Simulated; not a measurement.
## SrTiSe3 (built on the sites of a database entry of CaTiO3), mode at q = (-0.5, -0.5, -0.5) of 81.5i cm⁻¹, pattern of space group no. 140: energy from the parent against largest atomic shift, fitted and tested on a withheld row

System: SrTiSe3 (built on the sites of a database entry of CaTiO3), mode at q = (-0.5, -0.5, -0.5) of 81.5i cm⁻¹, pattern of space group no. 140, 2 Sr, 2 Ti and 6 Se in the cell. Cell as run: a = 6.929, b = 6.929, c = 6.929 Å, angles 90.0, 60.0, 60.0°, 10 atoms. From the study “What SrTiSe3 (built on the sites of a database entry of CaTiO3) distorts into”.

Method: DFT LDA, scalar-relativistic, plane waves, PAW. Settings shared by all rows: cutoff 420 eV, 6×6×6 k-mesh, Methfessel-Paxton occupations, smearing width 0.15 eV. Each path keeps the symmetry of its pattern, so a lower phase may lie along a pattern not tried. A phonon run warned that its eigensolver left some bands unconverged in a pass. The starting cell was built on a prototype and not taken from a measurement, so the phase need not exist.

Computed values, one withheld:

```csv
largest atomic shift (Å),energy from the parent (meV/atom)
0,0.00
0.04,-0.67
0.08,-2.70
0.14,-8.25
0.22,-19.96
0.32,-37.64
0.45,-59.03
0.6,?
```

**Question.** Fit the rows given and predict the energy from the parent at largest atomic shift = 0.6 Å.

**Law.** Measured from the parent, where it is zero, the energy is expanded in even powers of the amplitude, as for a mode whose two signs are alike. In symbols, E = c2 u² + c4 u⁴ + c6 u⁶, with energy from the parent in meV/atom.

**Fit.** Least squares on 6 rows gives c2 = -444.986, c4 = 744.781 and c6 = 65.3771.

| largest atomic shift (Å) | computed | fit | computed − fit |
| --- | --- | --- | --- |
| 0.04 | -0.67 | -0.710 | 0.040 |
| 0.08 | -2.70 | -2.817 | 0.117 |
| 0.14 | -8.25 | -8.435 | 0.185 |
| 0.22 | -19.96 | -19.785 | -0.175 |
| 0.32 | -37.64 | -37.687 | 0.047 |
| 0.45 | -59.03 | -59.026 | -0.004 |

The quadratic term is negative, so the parent is unstable along this mode; the fit's minimum lies at u = 0.536 Å, 64.8 meV/atom down.

**Prediction.** At largest atomic shift = 0.6 Å the law predicts -60.621 meV/atom. The computed value is -72.30 meV/atom, 11.679 below the prediction (19.3 % of it). The row lies beyond the fitted rows, so this is an extrapolation. The miss is 100 times the rms residual of the fit, 0.117.

So the prediction fails: the law follows the fitted rows but not this one.

Measured cost of this study's runs, whether or not they are used above (LDA, SrTiSe3, cutoff 420 eV), all on 8 threads of Arm Neoverse V2, shared host:

| run | atoms | k-mesh | q-mesh | runs | wall time |
| --- | --- | --- | --- | --- | --- |
| SCF | 5 | 4×4×4 | – | 1 | 1 s |
| cell relaxation | 5 | 4×4×4 | – | 1 | 3.1 s |
| cell relaxation | 5 | 6×6×6 | – | 2 | 1.9 to 3.7 s each |
| SCF | 5 | 6×6×6 | – | 1 | 0.96 s |
| DFPT phonons | 5 | 6×6×6 | – | 1 | 21 s |
| DFPT phonons | 5 | 6×6×6 | 2×2×2 | 1 | 97 s |
| SCF | 10 | 6×6×6 | – | 9 | 2.5 to 24 s each |

[Logs are printed without paths, hosts, clocks, repeated set-up lines and the standing remarks that a program may print on its own settings, such as how far it seeks lower states.]

[Hosts, paths, dates, database ids (printed as entryN), source tags and the programs' standing remarks are cut or masked in the printed files.]
